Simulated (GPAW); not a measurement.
# Work function of alpha-In2Te3 ferroelectric layer monolayer at several levels

How far do functional and basis move the work function of alpha-In2Te3 ferroelectric layer monolayer? Where a layer proves gapped, the work function hangs on where the smearing puts the Fermi level, and the band edges take its place.

Calculated with GPAW 26.7.0; GPAW, PAW setups; layer in a repeated cell with vacuum, relaxation of atoms and in-plane cell, in the first sound run; inputs show where later runs differ.

Report form: the programs' logs are mostly left out.

### 1. Set-up

The cell holds 5 atoms: 3 Te and 2 In. Its edges and angles: a = 4.400 Å, b = 4.400 Å, c = 21.352 Å, α = 90.0°, β = 90.0°, γ = 120.0°. Vacuum lies along c.

### 2. Relaxing the atoms

The atoms are relaxed first, since the surface dipole, and with it the work function, follows the positions of the outer layers.

Contents of run.py:

```python
import json
import numpy as np
from ase import Atoms
from ase.filters import FrechetCellFilter
from ase.optimize import BFGS
from gpaw import GPAW, PW

slab = Atoms(
    ['Te', 'In', 'Te', 'In', 'Te'],
    positions=[
        [0.00000, 0.00000, 7.00000],
        [-0.00000, 2.54034, 8.43981],
        [-0.00000, 2.54034, 11.23981],
        [2.20000, 1.27017, 13.10238],
        [0.00000, 0.00000, 14.35238]],
    cell=[[4.4, 0.0, 0.0], [-2.2, 3.81051, 0.0], [0.0, 0.0, 21.3524]],
    pbc=[True, True, True])

slab.calc = GPAW(mode=PW(600), xc='PBE', kpts={'size': (9, 9, 1), 'gamma': True},
                 occupations={'name': 'fermi-dirac', 'width': 0.05}, nbands='160%',
                 convergence={'density': 1e-05}, maxiter=200,
                 symmetry={'tolerance': 1e-3}, txt='slab.txt')
result = {}
# The in-plane cell is free; stress needs a cell that repeats along all three vectors
path = []
opt = BFGS(FrechetCellFilter(slab, mask=[1, 1, 0, 0, 0, 1]), maxstep=0.2)
opt.attach(lambda: path.append((slab.get_potential_energy(), slab.positions.tolist(), slab.get_forces().tolist())))
result['relaxed'] = bool(opt.run(fmax=0.02, steps=45))
result['path'] = path
result['cell'] = slab.cell.tolist()
print('in-plane lattice', slab.cell.cellpar().round(4)[[0, 1, 5]])
energy = slab.get_potential_energy()
fermi = slab.calc.get_fermi_level()
v = slab.calc.get_electrostatic_potential().mean((0, 1)) - fermi
n = slab.calc.get_pseudo_density().mean((0, 1))
L = slab.cell[2, 2]
z = np.arange(len(v)) * L / len(v)
low, high = slab.positions[:, 2].min(), slab.positions[:, 2].max()
below, above = np.interp([low - 4.8, high + 4.8], z, v)
slopes = [np.interp(x, z, np.gradient(v, z)) for x in (low - 4.8, high + 4.8)]
eps = np.array([[slab.calc.get_eigenvalues(k, s) for k in range(len(slab.calc.get_ibz_k_points()))]
                for s in range(slab.calc.get_number_of_spins())]) - fermi
top, bottom = eps[eps < 0].max(), eps[eps > 0].min()
dipole = slab.get_dipole_moment()[2]
print(f'energy {energy:.4f} eV, Fermi level {fermi:.4f} eV, dipole {dipole:.5f} e A')
print(f'potential 4.8 A off the faces, from the Fermi level: lower {below:.4f} eV, upper {above:.4f} eV')
print(f'slope of the potential there: lower {slopes[0]:.5f}, upper {slopes[1]:.5f} eV/A')
print(f'nearest levels on the mesh: {top:.4f} and {bottom:.4f} eV')
print('magnetic moment', round(slab.get_magnetic_moment(), 3))
result.update(energy=energy, fermi=fermi, dipole=dipole, below=below, above=above, slopes=slopes, edges=[top, bottom],
              z=z.tolist(), v=v.tolist(), n=n.tolist(), positions=slab.positions.tolist(),
              forces=slab.get_forces(apply_constraint=False).tolist(), moments=slab.get_magnetic_moments().tolist())
json.dump(result, open('result.json', 'w'))
```

On the command line:

```
$ OMP_NUM_THREADS=1 OPENBLAS_NUM_THREADS=1 python run.py
```

The job ended after 13 min (1 thread of Arm Neoverse V2, shared host; peak memory 0.53 GiB).

Numbers from this step:

| Property | Result |
| --- | --- |
| dipole along the normal | -0.1435 e·Å |
| levels nearest the Fermi level on the mesh | -0.3923, 0.2699 eV from the Fermi level |

The electrostatic potential energy of an electron (without an applied field's), less the Fermi level, planar mean oscillates, so the rows of the table below give means over windows of 1 Å about each position, cut where the curve ends. Its maxima inside the range that stand out by 2 % of the span (Å: eV): 7.8: -6.76, 9.8: 2.62, 12.1: -1.67, 13.7: -4.70. Its minima: 7.1: -13.3, 8.4: -10.9, 11.2: -11.6, 13.0: -10.1, 14.4: -12.2.

Table of electrostatic potential energy of an electron (without an applied field's), less the Fermi level, planar mean by z; means over each step:

z (Å), electrostatic potential energy of an electron (without an applied field's), less the Fermi level, planar mean (eV) and a bar from the least value:
```
        0        4.7 #############################
        1        4.7 #############################
        2        4.6 #############################
        3        4.5 #############################
        4        4.4 #############################
        5        4.2 ############################
        6        1.4 #######################
        7      -10.2 
        8       -8.6 ###
        9       -3.7 #############
       10        1.8 ########################
       11       -8.1 ####
       12       -3.5 #############
       13       -8.0 ####
       14       -7.9 #####
       15       -3.9 ############
       16        4.3 #############################
       17        5.0 ##############################
       18        5.0 ##############################
       19        4.9 ##############################
       20        4.8 ##############################
       21        4.8 ##############################
```

Table of pseudo valence density, planar mean by z:

z (Å), pseudo valence density, planar mean (e/Å³) and a bar:
```
      3.0      0.000 
      3.5      0.000 
      4.0      0.000 
      4.5      0.002 
      5.0      0.006 
      5.5      0.024 #
      6.0      0.085 ###
      6.5      0.197 #######
      7.0      0.094 ###
      7.5      0.276 ##########
      8.0      0.458 ################
      8.5      0.795 #############################
      9.0      0.237 #########
      9.5      0.084 ###
     10.0      0.091 ###
     10.5      0.175 ######
     11.0      0.123 ####
     11.5      0.186 #######
     12.0      0.223 ########
     12.5      0.338 ############
     13.0      0.834 ##############################
     13.5      0.378 ##############
     14.0      0.265 ##########
     14.5      0.090 ###
     15.0      0.195 #######
     15.5      0.090 ###
     16.0      0.026 #
     16.5      0.007 
     17.0      0.002 
     17.5      0.000 
     18.0      0.000 
     18.5      0.000
```

The relaxation lowered the energy of the cell by 0.138 eV (energies extrapolated to zero smearing; the optimiser's log prints free energies). The largest force left on a free atom is 0.018 eV/Å.

### 3. The slab's potential

With the geometry fixed, the planar mean of the potential gives the vacuum level on each side.

This step: GPAW, PAW setups; slab in vacuum (GPAW 26.7.0).

Edit run.py of step 2 so:

```diff
@@ -3,4 +3,2 @@
 from ase import Atoms
-from ase.filters import FrechetCellFilter
-from ase.optimize import BFGS
 from gpaw import GPAW, PW
@@ -10,23 +8,16 @@
     positions=[
-        [0.00000, 0.00000, 7.00000],
-        [-0.00000, 2.54034, 8.43981],
-        [-0.00000, 2.54034, 11.23981],
-        [2.20000, 1.27017, 13.10238],
-        [0.00000, 0.00000, 14.35238]],
-    cell=[[4.4, 0.0, 0.0], [-2.2, 3.81051, 0.0], [0.0, 0.0, 21.3524]],
-    pbc=[True, True, True])
+        [-0.00000, -0.00000, 7.00000],
+        [-0.00000, 2.53417, 8.36187],
+        [-0.00000, 2.53417, 11.11619],
+        [2.19466, 1.26708, 12.91231],
+        [-0.00000, 0.00000, 14.37796]],
+    cell=[[4.38931, -0.0, 0.0], [-2.19466, 3.80125, 0.0], [0.0, 0.0, 21.378]],
+    pbc=[True, True, False])
 
-slab.calc = GPAW(mode=PW(600), xc='PBE', kpts={'size': (9, 9, 1), 'gamma': True},
+slab.calc = GPAW(mode=PW(400), xc='PBE', kpts={'size': (9, 9, 1), 'gamma': True},
                  occupations={'name': 'fermi-dirac', 'width': 0.05}, nbands='160%',
                  convergence={'density': 1e-05}, maxiter=200,
+                 poissonsolver={'dipolelayer': 'xy'},
                  symmetry={'tolerance': 1e-3}, txt='slab.txt')
 result = {}
-# The in-plane cell is free; stress needs a cell that repeats along all three vectors
-path = []
-opt = BFGS(FrechetCellFilter(slab, mask=[1, 1, 0, 0, 0, 1]), maxstep=0.2)
-opt.attach(lambda: path.append((slab.get_potential_energy(), slab.positions.tolist(), slab.get_forces().tolist())))
-result['relaxed'] = bool(opt.run(fmax=0.02, steps=45))
-result['path'] = path
-result['cell'] = slab.cell.tolist()
-print('in-plane lattice', slab.cell.cellpar().round(4)[[0, 1, 5]])
 energy = slab.get_potential_energy()
```

The job ended after 74 s (1 thread; peak memory 0.26 GiB).

Numbers from this step:

```yaml
dipole_along_the_normal: -0.07923 e·Å
levels_nearest_the_fermi_level_on_the_mesh: -0.3830, 0.2593 eV from the Fermi level
upper_work_function: 5.158 eV
lower_work_function: 4.308 eV
upper_ionisation_energy: 5.541 eV
```

Electrostatic potential energy of an electron (without an applied field's), less the Fermi level, planar mean against z:

| z (Å) | electrostatic potential energy of an electron (without an applied field's), less the Fermi level, planar mean (eV) |
| --- | --- |
| 0.0 | 4.73 |
| 0.5 | 4.31 |
| 1.0 | 4.31 |
| 1.5 | 4.31 |
| 2.0 | 4.31 |
| 2.5 | 4.31 |
| 3.0 | 4.31 |
| 3.5 | 4.31 |
| 4.0 | 4.30 |
| 4.5 | 4.26 |
| 5.0 | 4.13 |
| 5.5 | 3.61 |
| 6.0 | 1.58 |
| 6.5 | -5.08 |
| 7.0 | -13.1 |
| 7.5 | -8.12 |
| 8.0 | -8.42 |
| 8.5 | -9.86 |
| 9.0 | -2.03 |
| 9.5 | 2.07 |
| 10.0 | 2.25 |
| 10.5 | -2.26 |
| 11.0 | -11.0 |
| 11.5 | -7.05 |
| 12.0 | -1.73 |
| 12.5 | -5.59 |
| 13.0 | -9.87 |
| 13.5 | -5.02 |
| 14.0 | -8.33 |
| 14.5 | -11.2 |
| 15.0 | -1.94 |
| 15.5 | 3.21 |
| 16.0 | 4.66 |
| 16.5 | 5.03 |
| 17.0 | 5.13 |
| 17.5 | 5.15 |
| 18.0 | 5.16 |
| 18.5 | 5.16 |
| 19.0 | 5.16 |
| 19.5 | 5.16 |
| 20.0 | 5.16 |
| 20.5 | 5.16 |
| 21.0 | 5.12 |

The pseudo valence density, planar mean oscillates, so the rows of the table below give means over windows of 2.14 Å about each position, cut where the curve ends. Its maxima inside the range that stand out by 2 % of the span (Å: e/Å³): 6.4: 0.197, 8.3: 0.845, 10.7: 0.193, 11.8: 0.237, 12.8: 0.807, 15.0: 0.195. Its minima: 7.1: 0.100, 9.6: 0.0746, 11.1: 0.0805, 12.0: 0.218, 14.3: 0.0932.

Pseudo valence density, planar mean against z; means over each step:

| z (Å) | pseudo valence density, planar mean (e/Å³) |
| --- | --- |
| 1.07 | 0 |
| 3.21 | 1.7e-4 |
| 5.35 | 0.0486 |
| 7.49 | 0.365 |
| 9.63 | 0.179 |
| 11.77 | 0.266 |
| 13.91 | 0.328 |
| 16.05 | 0.0463 |
| 18.19 | 1.7e-4 |
| 20.33 | 0 |

The layer is gapped, so the Fermi level lies somewhere inside the gap, set by smearing and numerics, and these work functions are no property of the material; the band edges below the vacuum level are. The potential is flat to 1.7e-4 eV/Å where it is read, so the vacuum is wide enough.

### 4. Self-consistent run: xc = "revPBE"

The same geometry under revPBE, to see how far the functional moves the levels against the vacuum.

Edit run.py of step 3 so:

```diff
@@ -16,3 +16,3 @@
 
-slab.calc = GPAW(mode=PW(400), xc='PBE', kpts={'size': (9, 9, 1), 'gamma': True},
+slab.calc = GPAW(mode=PW(400), xc='revPBE', kpts={'size': (9, 9, 1), 'gamma': True},
                  occupations={'name': 'fermi-dirac', 'width': 0.05}, nbands='160%',
```

Run time: 76 s. Hardware: 1 thread; peak memory 0.26 GiB.

Numbers from this step:

* dipole along the normal: -0.08070 e·Å
* levels nearest the Fermi level on the mesh: -0.4111, 0.2874 eV from the Fermi level
* upper work function: 5.062 eV
* lower work function: 4.197 eV
* upper ionisation energy: 5.474 eV

The electrostatic potential energy of an electron (without an applied field's), less the Fermi level, planar mean by z:

| z (Å) | electrostatic potential energy of an electron (without an applied field's), less the Fermi level, planar mean (eV) |
| --- | --- |
| 0.0 | 4.63 |
| 0.5 | 4.20 |
| 1.0 | 4.20 |
| 1.5 | 4.20 |
| 2.0 | 4.20 |
| 2.5 | 4.20 |
| 3.0 | 4.20 |
| 3.5 | 4.19 |
| 4.0 | 4.19 |
| 4.5 | 4.15 |
| 5.0 | 4.02 |
| 5.5 | 3.50 |
| 6.0 | 1.48 |
| 6.5 | -5.17 |
| 7.0 | -13.2 |
| 7.5 | -8.23 |
| 8.0 | -8.53 |
| 8.5 | -9.98 |
| 9.0 | -2.17 |
| 9.5 | 1.93 |
| 10.0 | 2.13 |
| 10.5 | -2.36 |
| 11.0 | -11.1 |
| 11.5 | -7.14 |
| 12.0 | -1.83 |
| 12.5 | -5.69 |
| 13.0 | -9.96 |
| 13.5 | -5.11 |
| 14.0 | -8.42 |
| 14.5 | -11.3 |
| 15.0 | -2.02 |
| 15.5 | 3.12 |
| 16.0 | 4.57 |
| 16.5 | 4.94 |
| 17.0 | 5.03 |
| 17.5 | 5.05 |
| 18.0 | 5.06 |
| 18.5 | 5.06 |
| 19.0 | 5.06 |
| 19.5 | 5.06 |
| 20.0 | 5.06 |
| 20.5 | 5.06 |
| 21.0 | 5.03 |

Pseudo valence density, planar mean against z:

z (Å), pseudo valence density, planar mean (e/Å³) and a bar from the least value:
```
     0.00      0.000 
     0.64      0.000 
     1.07      0.000 
     1.71      0.000 
     2.35      0.000 
     2.78      0.000 
     3.42      0.000 
     4.06      0.001 
     4.49      0.002 
     5.13      0.011 
     5.77      0.059 ###
     6.20      0.151 #######
     6.84      0.114 #####
     7.48      0.297 #############
     7.91      0.438 ###################
     8.55      0.679 ##############################
     9.19      0.120 #####
     9.62      0.074 ###
    10.26      0.142 ######
    10.90      0.130 ######
    11.54      0.229 ##########
    11.97      0.218 ##########
    12.61      0.536 ########################
    13.25      0.523 #######################
    13.68      0.309 ##############
    14.32      0.094 ####
    14.96      0.195 #########
    15.39      0.097 ####
    16.03      0.019 #
    16.67      0.003 
    17.10      0.001 
    17.74      0.000 
    18.39      0.000 
    18.81      0.000 
    19.45      0.000 
    20.10      0.000 
    20.52      0.000 
    21.16      0.000
```

Force by atom:

| atom | x (eV/Å) | y (eV/Å) | z (eV/Å) | size |
| --- | --- | --- | --- | --- |
| Te1 | 0.000 | 0.000 | -0.120 | 0.120 |
| In2 | 0.000 | 0.000 | 0.007 | 0.007 |
| Te3 | 0.000 | 0.000 | -0.003 | 0.003 |
| In4 | 0.000 | 0.000 | -0.003 | 0.003 |
| Te5 | 0.000 | 0.000 | 0.120 | 0.120 |

The highest filled level lies 0.411 eV under the Fermi level, so the ionisation energy from the upper face is 5.062 + 0.411 = 5.474 eV, against 5.541 eV in the base run.

### 5. Self-consistent run: xc = "LDA"

The same geometry under LDA, to see how far the functional moves the levels against the vacuum.

Edit run.py of step 4 so:

```diff
@@ -16,3 +16,3 @@
 
-slab.calc = GPAW(mode=PW(400), xc='revPBE', kpts={'size': (9, 9, 1), 'gamma': True},
+slab.calc = GPAW(mode=PW(400), xc='LDA', kpts={'size': (9, 9, 1), 'gamma': True},
                  occupations={'name': 'fermi-dirac', 'width': 0.05}, nbands='160%',
```

Wall time 75 s (1 thread); peak memory 0.26 GiB.

This step gave:

```
dipole along the normal                    : -0.07530 e·Å
levels nearest the Fermi level on the mesh : -0.3199, 0.1941 eV from the Fermi level
upper work function                        : 5.409 eV
lower work function                        : 4.602 eV
upper ionisation energy                    : 5.729 eV
```

Electrostatic potential energy of an electron (without an applied field's), less the Fermi level, planar mean against z:

| z (Å) | electrostatic potential energy of an electron (without an applied field's), less the Fermi level, planar mean (eV) |
| --- | --- |
| 0.0 | 5.01 |
| 0.5 | 4.60 |
| 1.0 | 4.60 |
| 1.5 | 4.60 |
| 2.0 | 4.60 |
| 2.5 | 4.60 |
| 3.0 | 4.60 |
| 3.5 | 4.60 |
| 4.0 | 4.59 |
| 4.5 | 4.56 |
| 5.0 | 4.43 |
| 5.5 | 3.91 |
| 6.0 | 1.90 |
| 6.5 | -4.73 |
| 7.0 | -12.8 |
| 7.5 | -7.72 |
| 8.0 | -8.03 |
| 8.5 | -9.46 |
| 9.0 | -1.58 |
| 9.5 | 2.48 |
| 10.0 | 2.62 |
| 10.5 | -1.90 |
| 11.0 | -10.6 |
| 11.5 | -6.69 |
| 12.0 | -1.34 |
| 12.5 | -5.21 |
| 13.0 | -9.53 |
| 13.5 | -4.66 |
| 14.0 | -7.98 |
| 14.5 | -10.9 |
| 15.0 | -1.64 |
| 15.5 | 3.48 |
| 16.0 | 4.92 |
| 16.5 | 5.29 |
| 17.0 | 5.38 |
| 17.5 | 5.40 |
| 18.0 | 5.41 |
| 18.5 | 5.41 |
| 19.0 | 5.41 |
| 19.5 | 5.41 |
| 20.0 | 5.41 |
| 20.5 | 5.41 |
| 21.0 | 5.38 |

The highest filled level lies 0.320 eV under the Fermi level, so the ionisation energy from the upper face is 5.409 + 0.320 = 5.729 eV, against 5.541 eV in the base run.

### 6. Self-consistent run: xc = "vdW-DF2"

The same geometry under vdW-DF2, to see how far the functional moves the levels against the vacuum (the van der Waals functionals take revPBE setups).

Edit run.py of step 5 so:

```diff
@@ -16,3 +16,3 @@
 
-slab.calc = GPAW(mode=PW(400), xc='LDA', kpts={'size': (9, 9, 1), 'gamma': True},
+slab.calc = GPAW(mode=PW(400), xc='vdW-DF2', kpts={'size': (9, 9, 1), 'gamma': True},
                  occupations={'name': 'fermi-dirac', 'width': 0.05}, nbands='160%',
```

Wall time 1.8 min (1 thread); peak memory 0.48 GiB.

Numbers from this step:

```
dipole along the normal                    : -0.07633 e·Å
levels nearest the Fermi level on the mesh : -0.3369, 0.2136 eV from the Fermi level
upper work function                        : 5.530 eV
lower work function                        : 4.712 eV
upper ionisation energy                    : 5.867 eV
```

Electrostatic potential energy of an electron (without an applied field's), less the Fermi level, planar mean against z:

z (Å), electrostatic potential energy of an electron (without an applied field's), less the Fermi level, planar mean (eV) and a bar from the least value:
```
      0.0        5.1 #############################
      0.5        4.7 #############################
      1.0        4.7 #############################
      1.5        4.7 #############################
      2.0        4.7 #############################
      2.5        4.7 #############################
      3.0        4.7 #############################
      3.5        4.7 #############################
      4.0        4.7 #############################
      4.5        4.7 #############################
      5.0        4.5 ############################
      5.5        3.9 ###########################
      6.0        1.8 ########################
      6.5       -5.0 #############
      7.0      -13.1 
      7.5       -8.1 ########
      8.0       -8.4 ########
      8.5       -9.8 #####
      9.0       -2.0 ##################
      9.5        2.1 ########################
     10.0        2.2 #########################
     10.5       -2.2 #################
     11.0      -11.0 ###
     11.5       -7.1 ##########
     12.0       -1.8 ##################
     12.5       -5.7 ############
     13.0      -10.0 #####
     13.5       -5.1 #############
     14.0       -8.4 ########
     14.5      -11.2 ###
     15.0       -1.8 ##################
     15.5        3.4 ###########################
     16.0        4.9 #############################
     16.5        5.4 ##############################
     17.0        5.5 ##############################
     17.5        5.5 ##############################
     18.0        5.5 ##############################
     18.5        5.5 ##############################
     19.0        5.5 ##############################
     19.5        5.5 ##############################
     20.0        5.5 ##############################
     20.5        5.5 ##############################
     21.0        5.5 ##############################
```

The highest filled level lies 0.337 eV under the Fermi level, so the ionisation energy from the upper face is 5.530 + 0.337 = 5.867 eV, against 5.541 eV in the base run.

(Part 1 of 2 ends here.)

[Logs are printed without paths, hosts, clocks, repeated set-up lines and the standing remarks that a program may print on its own settings, such as how far it seeks lower states.]

[Hosts, paths, dates, database ids (printed as entryN), source tags and the programs' standing remarks are cut or masked in the printed files.]
